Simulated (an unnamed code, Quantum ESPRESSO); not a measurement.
**BeC2 (I4/mmm): faulty phonon inputs**

What do faulty inputs do to a phonon run on BeC2 (I4/mmm)?

Main program and level: Quantum ESPRESSO 7.5; DFT LDA, scalar-relativistic, plane waves, JTH PAW pseudopotentials.

The structure was built from a prototype and need not be the compound's stable phase.

## (1) Set-up

It takes space group I4/mmm (No. 139, tetragonal). Conventional cell: a = 3.543 Å, b = 3.543 Å, c = 4.647 Å, α = 90.00°, β = 90.00°, γ = 90.00°. Be has 2 C at 1.70 Å nearest. Nearest to C lie 1 C at 1.25 Å and 1 Be at 1.70 Å. Farther neighbours are not listed.

## (2) Ground state

The response is built on this ground state, so it is converged far tighter than an energy would need. Occupations are smeared.

scf.in

```
&control
   calculation = 'scf'
   prefix = 'x'
   outdir = './tmp'
   pseudo_dir = './pseudo'
   tprnfor = .true.
   tstress = .true.
/
&system
   ibrav = 0
   nat = 3
   ntyp = 2
   ecutwfc = 50.0
   ecutrho = 250.0
   occupations = 'smearing'
   smearing = 'mv'
   degauss = 0.02
/
&electrons
   conv_thr = 1.0d-12
   mixing_beta = 0.7
   electron_maxstep = 100
/
ATOMIC_SPECIES
 Be      9.0122  Be.upf
 C      12.0110  C.upf
CELL_PARAMETERS angstrom
    -1.771538700    1.771538700    2.323666544
     1.771538700   -1.771538700    2.323666544
     1.771538700    1.771538700   -2.323666544
ATOMIC_POSITIONS crystal
 Be     0.000000000   0.000000000   0.000000000
 C      0.633964333   0.633964333   0.000000000
 C      0.366035667   0.366035667   0.000000000
K_POINTS automatic
 16 16 16 0 0 0
```

On the command line:

```console
$ OMP_NUM_THREADS=1 mpirun -n 4 pw.x -nk 4 -in scf.in > scf.out
```

Log:

```text
[banners, grids, parts of the stress and lines that vanish by symmetry left out]
Program PWSCF v.7.5
     file Be.upf: wavefunction(s)  2P 0P renormalized
     file C.upf: wavefunction(s)  0S 2P 0P renormalized
[...]
kinetic-energy cutoff     =      50.0000  Ry
     charge density cutoff     =     250.0000  Ry
     scf convergence threshold =      1.0E-12
[...]
Exchange-correlation= SLA PW NOGX NOGC
                           (   1   4   0   0   0   0   0)
[...]
16 Sym. Ops., with inversion, found
[...]
number of k points=   349  Marzari-Vanderbilt smearing, width (Ry)=  0.0200
[...]
End of self-consistent calculation
[...]
the Fermi energy is     5.6583 ev
!    total energy              =     -64.64516897 Ry
[...]
convergence has been achieved in   9 iterations
[...]
atom    1 type  1   force =     0.00000000    0.00000000    0.00000000
     atom    2 type  2   force =    -0.00000000   -0.00000000   -0.00019246
     atom    3 type  2   force =     0.00000000   -0.00000000    0.00019246
     Total force =     0.000272     Total SCF correction =     0.000000
[...]
total   stress  (Ry/bohr**3)                   (kbar)     P=       -2.39
[...]
XML data file, charge density, pseudopotentials, collected wavefunctions

   JOB DONE.
```

The job ended after 17 s (4 MPI ranks of Arm Neoverse V1, shared host).

Numbers from this step:

- volume per atom: 9.723 Å³
- pressure: -0.2393 GPa

The cell stands at -0.24 GPa, close enough for stiff modes, while soft ones can move.

## (3) Zone-centre response

At q = 0 one unit cell holds all displacements; symmetry groups them into irreducible representations that are solved one by one. With smeared occupations no response to a homogeneous field can be asked.

ph.in

```
phonons
&inputph
   prefix = 'x'
   outdir = './tmp'
   fildyn = 'g.dyn'
   tr2_ph = 1.0d-18
   alpha_mix(1) = 0.4
   nmix_ph = 8
/
0.000000000000 0.000000000000 0.000000000000
```

On the command line:

```console
$ OMP_NUM_THREADS=1 mpirun -n 4 ph.x -nk 4 -in ph.in > ph.out
```

Log:

```text
[banners, grids, parts of the stress and lines that vanish by symmetry left out]
[banner, memory and clock lines left out]
Program PHONON v.7.5

     ./tmp/x.save/

     file Be.upf: wavefunction(s)  2P 0P renormalized
     file C.upf: wavefunction(s)  0S 2P 0P renormalized

     IMPORTANT: XC functional enforced from input :
     Exchange-correlation= PW
                           (   1   4   0   0   0   0   0)
     Any further DFT definition will be discarded
     Please, verify this is what you really want

     G-vector sticks info

     Check: negative core charge=   -0.000035
     Reading collected, re-writing distributed wavefunctions in ./tmp/

     Number and degeneracy of irreps per q-point
       N         xq(1)         xq(2)         xq(3)   N irreps
       1   0.000000000   0.000000000   0.000000000       6
        1   2   1   1   2   2

     Calculation of q =    0.0000000   0.0000000   0.0000000

     phonons

     bravais-lattice index     =            0
     lattice parameter (alat)  =       6.4573  a.u.
     unit-cell volume          =     196.8483 (a.u.)^3
     number of atoms/cell      =            3
     number of atomic types    =            2
     kinetic-energy cut-off    =      50.0000  Ry
     charge density cut-off    =     250.0000  Ry
     convergence threshold     =      1.0E-18
     beta                      =       0.4000
     number of iterations used =            8
     Exchange-correlation= PW
                           (   1   4   0   0   0   0   0)

     celldm(1)=    6.45726  celldm(2)=    0.00000  celldm(3)=    0.00000
     celldm(4)=    0.00000  celldm(5)=    0.00000  celldm(6)=    0.00000

     crystal axes: (cart. coord. in units of alat)
               a(1) = ( -0.5184  0.5184  0.6800 )
               a(2) = (  0.5184 -0.5184  0.6800 )
               a(3) = (  0.5184  0.5184 -0.6800 )

     reciprocal axes: (cart. coord. in units 2 pi/alat)
               b(1) = ( -0.0000  0.9644  0.7353 )
               b(2) = (  0.9644 -0.0000  0.7353 )
               b(3) = (  0.9644  0.9644  0.0000 )

     Atoms inside the unit cell:

     Cartesian axes

     site n.  atom      mass           positions (alat units)
        1  Be      9.0122   tau(    1) = (    0.00000    0.00000    0.00000  )
        2  C      12.0110   tau(    2) = (   -0.00000   -0.00000    0.86222  )
        3  C      12.0110   tau(    3) = (    0.00000    0.00000    0.49783  )

     Computing dynamical matrix for
                    q = (   0.0000000   0.0000000   0.0000000 )

     17 Sym.Ops. (with q -> -q+G )

     G cutoff =  264.0443  (  13163 G-vectors)     FFT grid: ( 36, 36, 36)
     G cutoff =  211.2354  (   9367 G-vectors)  smooth grid: ( 30, 30, 30)

     number of k points=   349  Marzari-Vanderbilt smearing, width (Ry)=  0.0200

     PseudoPot. # 1 for Be read from file:
     ./pseudo/Be.upf
     Pseudo is Projector augmented-wave + core cor, Zval =  4.0
     Shape of augmentation charge: SINC**2
     Using radial grid of  888 points,  4 beta functions with:
                l(1) =   0
                l(2) =   0
                l(3) =   1
                l(4) =   1
     Q(r) pseudized with 0 coefficients

     PseudoPot. # 2 for C  read from file:
     ./pseudo/C.upf
     Pseudo is Projector augmented-wave + core cor, Zval =  4.0
     Shape of augmentation charge: SINC**2
     Using radial grid of  920 points,  4 beta functions with:
                l(1) =   0
                l(2) =   0
                l(3) =   1
                l(4) =   1
     Q(r) pseudized with 0 coefficients

     Mode symmetry, D_4h(4/mmm) point group:

     Atomic displacements:
     There are    6 irreducible representations

     Representation     1      1 modes -  To be done

     Representation     2      2 modes -  To be done

     Representation     3      1 modes -  To be done

     Representation     4      1 modes -  To be done

     Representation     5      2 modes -  To be done

     Representation     6      2 modes -  To be done

     Alpha used in Ewald sum =   2.5000

     Representation #   1 mode #   1

     Self-consistent Calculation

     Pert. #  1: Fermi energy shift (Ry) =    -1.2870E+03     0.0000E+00

      iter #   1   av.it.:   6.9
      thresh= 1.000E-02 alpha_mix =  0.400 |ddv_scf|^2 =  6.368E-06

     Pert. #  1: Fermi energy shift (Ry) =     5.8320E+01     0.0000E+00

      iter #   2   av.it.:  10.8
      thresh= 2.524E-04 alpha_mix =  0.400 |ddv_scf|^2 =  2.302E-07

     Pert. #  1: Fermi energy shift (Ry) =    -2.2207E+01     0.0000E+00

      iter #   3   av.it.:  10.8
      thresh= 4.798E-05 alpha_mix =  0.400 |ddv_scf|^2 =  1.938E-08

     Pert. #  1: Fermi energy shift (Ry) =    -4.6673E+00     0.0000E+00

      iter #   4   av.it.:  11.5
      thresh= 1.392E-05 alpha_mix =  0.400 |ddv_scf|^2 =  4.206E-10

     Pert. #  1: Fermi energy shift (Ry) =    -7.0552E+00     0.0000E+00

      iter #   5   av.it.:  11.2
      thresh= 2.051E-06 alpha_mix =  0.400 |ddv_scf|^2 =  2.075E-12

     Pert. #  1: Fermi energy shift (Ry) =    -6.9048E+00     0.0000E+00

      iter #   6   av.it.:  10.9
      thresh= 1.440E-07 alpha_mix =  0.400 |ddv_scf|^2 =  3.915E-13

     Pert. #  1: Fermi energy shift (Ry) =    -6.8875E+00     0.0000E+00

      iter #   7   av.it.:  11.3
      thresh= 6.257E-08 alpha_mix =  0.400 |ddv_scf|^2 =  4.829E-15

     Pert. #  1: Fermi energy shift (Ry) =    -6.8935E+00     0.0000E+00

      iter #   8   av.it.:  11.3
      thresh= 6.949E-09 alpha_mix =  0.400 |ddv_scf|^2 =  1.479E-17

     Pert. #  1: Fermi energy shift (Ry) =    -6.8932E+00     0.0000E+00

      iter #   9   av.it.:  10.6
      thresh= 3.846E-10 alpha_mix =  0.400 |ddv_scf|^2 =  2.280E-18

     Pert. #  1: Fermi energy shift (Ry) =    -6.8932E+00     0.0000E+00

      iter #  10   av.it.:  11.3
      thresh= 1.510E-10 alpha_mix =  0.400 |ddv_scf|^2 =  2.329E-21

     End of self-consistent calculation

     Convergence has been achieved

     Representation #   2 modes #   2   3

     Self-consistent Calculation
      iter #   1   av.it.:   6.2
      thresh= 1.000E-02 alpha_mix =  0.400 |ddv_scf|^2 =  2.684E-07
      iter #   2   av.it.:  11.1
      thresh= 5.181E-05 alpha_mix =  0.400 |ddv_scf|^2 =  3.843E-08
      iter #   3   av.it.:  11.7
      thresh= 1.960E-05 alpha_mix =  0.400 |ddv_scf|^2 =  5.887E-10
      iter #   4   av.it.:  11.6
      thresh= 2.426E-06 alpha_mix =  0.400 |ddv_scf|^2 =  1.572E-12
[...]
End of self-consistent calculation

     Convergence has been achieved

     Representation #   3 mode #   4

     Self-consistent Calculation
[...]
End of self-consistent calculation

     Convergence has been achieved

     Representation #   4 mode #   5

     Self-consistent Calculation
[...]
End of self-consistent calculation

     Convergence has been achieved

     Representation #   5 modes #   6   7

     Self-consistent Calculation
[...]
End of self-consistent calculation

     Convergence has been achieved

     Representation #   6 modes #   8   9

     Self-consistent Calculation
[...]
iter #   3   av.it.:  12.3
      thresh= 3.002E-05 alpha_mix =  0.400 |ddv_scf|^2 =  6.654E-10
      iter #   4   av.it.:  12.5
      thresh= 2.580E-06 alpha_mix =  0.400 |ddv_scf|^2 =  7.201E-12
      iter #   5   av.it.:  12.0
      thresh= 2.683E-07 alpha_mix =  0.400 |ddv_scf|^2 =  1.077E-12
      iter #   6   av.it.:  12.5
      thresh= 1.038E-07 alpha_mix =  0.400 |ddv_scf|^2 =  8.479E-14
      iter #   7   av.it.:  12.5
      thresh= 2.912E-08 alpha_mix =  0.400 |ddv_scf|^2 =  2.043E-16
      iter #   8   av.it.:  12.2
      thresh= 1.429E-09 alpha_mix =  0.400 |ddv_scf|^2 =  3.489E-17
      iter #   9   av.it.:  12.8
      thresh= 5.907E-10 alpha_mix =  0.400 |ddv_scf|^2 =  8.889E-20

     End of self-consistent calculation

     Convergence has been achieved

     Number of q in the star =    1
     List of q in the star:
          1   0.000000000   0.000000000   0.000000000

     Diagonalizing the dynamical matrix

     q = (    0.000000000   0.000000000   0.000000000 )

 **************************************************************************
     freq (    1) =     -12.818189 [THz] =    -427.568762 [cm-1]
     freq (    2) =     -12.818189 [THz] =    -427.568762 [cm-1]
     freq (    3) =       0.099344 [THz] =       3.313746 [cm-1]
     freq (    4) =       0.111116 [THz] =       3.706418 [cm-1]
     freq (    5) =       0.111116 [THz] =       3.706418 [cm-1]
     freq (    6) =      12.987804 [THz] =     433.226511 [cm-1]
     freq (    7) =      12.987804 [THz] =     433.226511 [cm-1]
     freq (    8) =      32.547921 [THz] =    1085.681772 [cm-1]
     freq (    9) =      59.422617 [THz] =    1982.125146 [cm-1]
 **************************************************************************

     Mode symmetry, D_4h(4/mmm) point group:

     freq (   1-   2) =       -427.6  [cm-1]   --> E_u  X_5' M_5'  I
     freq (   3-   3) =          3.3  [cm-1]   --> A_2u X_4' M_4'  I
     freq (   4-   5) =          3.7  [cm-1]   --> E_u  X_5' M_5'  I
     freq (   6-   7) =        433.2  [cm-1]   --> E_g  X_5  M_5   R
     freq (   8-   8) =       1085.7  [cm-1]   --> A_2u X_4' M_4'  I
     freq (   9-   9) =       1982.1  [cm-1]   --> A_1g X_1  M_1   R
```

Run time: 5.5 min. Hardware: 4 MPI ranks; 22 min of CPU time.

Read from the output:

```
largest acoustic frequency at the zone centre before the sum rule : 3.71 cm⁻¹
highest optical zone-centre mode (no LO-TO term)                  : 1982 cm⁻¹
lowest optical zone-centre mode                                   : -427.6 cm⁻¹
```

The acoustic modes at Γ come out as far as 3.7 cm⁻¹ from zero, where they should vanish, a small numerical error. The lowest optical mode is imaginary, 428i cm⁻¹, an instability at this level and on this k mesh.

## (4) Self-consistent run for the response: Gamma-only wave functions

A fault is put into the input on purpose.

Changes to scf.in since step 2:

```diff
@@ -19,5 +19,5 @@
 &electrons
-   conv_thr = 1.0d-12
+   conv_thr = 1.0d-10
    mixing_beta = 0.7
-   electron_maxstep = 100
+   electron_maxstep = 60
 /
@@ -34,3 +34,2 @@
  C      0.366035667   0.366035667   0.000000000
-K_POINTS automatic
- 16 16 16 0 0 0
+K_POINTS gamma
```

On the command line:

```console
$ OMP_NUM_THREADS=1 mpirun -n 4 pw.x -nk 1 -in scf.in > scf.out
```

Log:

```text
[banners, grids, parts of the stress and lines that vanish by symmetry left out]
[banner, memory and clock lines left out]
Program PWSCF v.7.5

[...]
kinetic-energy cutoff     =      50.0000  Ry
     charge density cutoff     =     250.0000  Ry
     scf convergence threshold =      1.0E-10
[...]
Exchange-correlation= SLA PW NOGX NOGC
                           (   1   4   0   0   0   0   0)
[...]
16 Sym. Ops., with inversion, found
[...]
number of k points=     1  Marzari-Vanderbilt smearing, width (Ry)=  0.0200
[...]
End of self-consistent calculation
[...]
the Fermi energy is     7.8124 ev
!    total energy              =     -63.86805212 Ry
[...]
convergence has been achieved in  10 iterations
[...]
atom    1 type  1   force =    -0.00000000   -0.00000000   -0.00000000
     atom    2 type  2   force =    -0.00000000   -0.00000000   -0.68699071
     atom    3 type  2   force =    -0.00000000    0.00000000    0.68699071
     Total force =     0.971552     Total SCF correction =     0.000004
[...]
total   stress  (Ry/bohr**3)                   (kbar)     P=      634.89
[...]
XML data file, charge density, pseudopotentials, collected wavefunctions
```

It took 0.9 s on 4 MPI ranks.

The run ended normally, but on settings that are not sound.

The fault: Gamma-only wave functions; the pressure is 63.49 GPa against -0.2393 GPa in the sound run.

ph.x needs complex wavefunctions on a k mesh.

## (5) Response at one wavevector: Gamma-only wave functions

The response is run on the faulty ground state of the step before.

ph.in

```
phonons
&inputph
   prefix = 'x'
   outdir = './tmp'
   fildyn = 'b.dyn'
   tr2_ph = 1.0d-18
   alpha_mix(1) = 0.4
   nmix_ph = 8
   niter_ph = 50
/
0.482212796720 0.964425593441 0.367633915990
```

On the command line:

```console
$ OMP_NUM_THREADS=1 mpirun -n 4 ph.x -nk 1 -in ph.in > ph.out
```

Log:

```text
[banner, memory and clock lines left out]
Program PHONON v.7.5

     ./tmp/x.save/

     file Be.upf: wavefunction(s)  2P 0P renormalized
     file C.upf: wavefunction(s)  0S 2P 0P renormalized

     IMPORTANT: XC functional enforced from input :
     Exchange-correlation= PW
                           (   1   4   0   0   0   0   0)
     Any further DFT definition will be discarded
     Please, verify this is what you really want

     Check: negative core charge=   -0.000035
     Reading collected, re-writing distributed wavefunctions in ./tmp/

 %%%%%%%%%%%%%%%%%%%%%%%%%%%%%%%%%%%%%%%%%%%%%%%%%%%%%%%%%%%%%%%%%%%%%%%%%%%%%%
     Error in routine phq_readin (1):
     cannot start from pw.x data file using Gamma-point tricks
 %%%%%%%%%%%%%%%%%%%%%%%%%%%%%%%%%%%%%%%%%%%%%%%%%%%%%%%%%%%%%%%%%%%%%%%%%%%%%%

     stopping ...
```

Wall time 0.68 s (4 MPI ranks).

The program refused the input: “Error in routine phq_readin (1): cannot start from pw.x data file using Gamma-point tricks”.

The fault: Gamma-only wave functions.

ph.x needs complex wavefunctions on a k mesh.

## (6) Response at one wavevector: a prefix that no ground state has

It starts from a fresh copy of the ground state of step 2.

Changes to ph.in since step 5:

```diff
@@ -2,3 +2,3 @@
 &inputph
-   prefix = 'x'
+   prefix = 'y'
    outdir = './tmp'
@@ -8,3 +8,2 @@
    nmix_ph = 8
-   niter_ph = 50
 /
```

On the command line:

```console
$ OMP_NUM_THREADS=1 mpirun -n 4 ph.x -nk 4 -in ph.in > ph.out
```

Log:

```text
[banner, memory and clock lines left out]
Program PHONON v.7.5

     ./tmp/y.save/
     Message from routine qexsd_readschema :
     xml data file ./tmp/y.save/data-file-schema.xml not found

 %%%%%%%%%%%%%%%%%%%%%%%%%%%%%%%%%%%%%%%%%%%%%%%%%%%%%%%%%%%%%%%%%%%%%%%%%%%%%%
     Error in routine read_xml_file (1):
     fatal error reading xml file
 %%%%%%%%%%%%%%%%%%%%%%%%%%%%%%%%%%%%%%%%%%%%%%%%%%%%%%%%%%%%%%%%%%%%%%%%%%%%%%

     stopping ...
```

Wall time 0.5 s (4 MPI ranks).

The program refused the input: “Error in routine read_xml_file (1): fatal error reading xml file”.

The fault: a prefix that no ground state has.

prefix and outdir have to be those of the pw.x run.

## (7) What came out

```
Gamma-only wave functions (pw.x)         : ran to the end; the pressure is 63.49 GPa against -0.2393 GPa in the sound run
Gamma-only wave functions (ph.x)         : refused: Error in routine phq_readin (1): cannot start from pw.x data file using Gamma-point tricks
A prefix that no ground state has (ph.x) : refused: Error in routine read_xml_file (1): fatal error reading xml file
```

**Reading.** An error message ends the chain for Gamma-only wave functions and a prefix that no ground state has.

[Host names and launcher messages were left out of these logs when they were recorded.]

[Logs are printed without paths, hosts, clocks, repeated set-up lines and the standing remarks that a program may print on its own settings, such as how far it seeks lower states.]

[Hosts, paths, dates, database ids (printed as entryN), source tags and the programs' standing remarks are cut or masked in the printed files.]
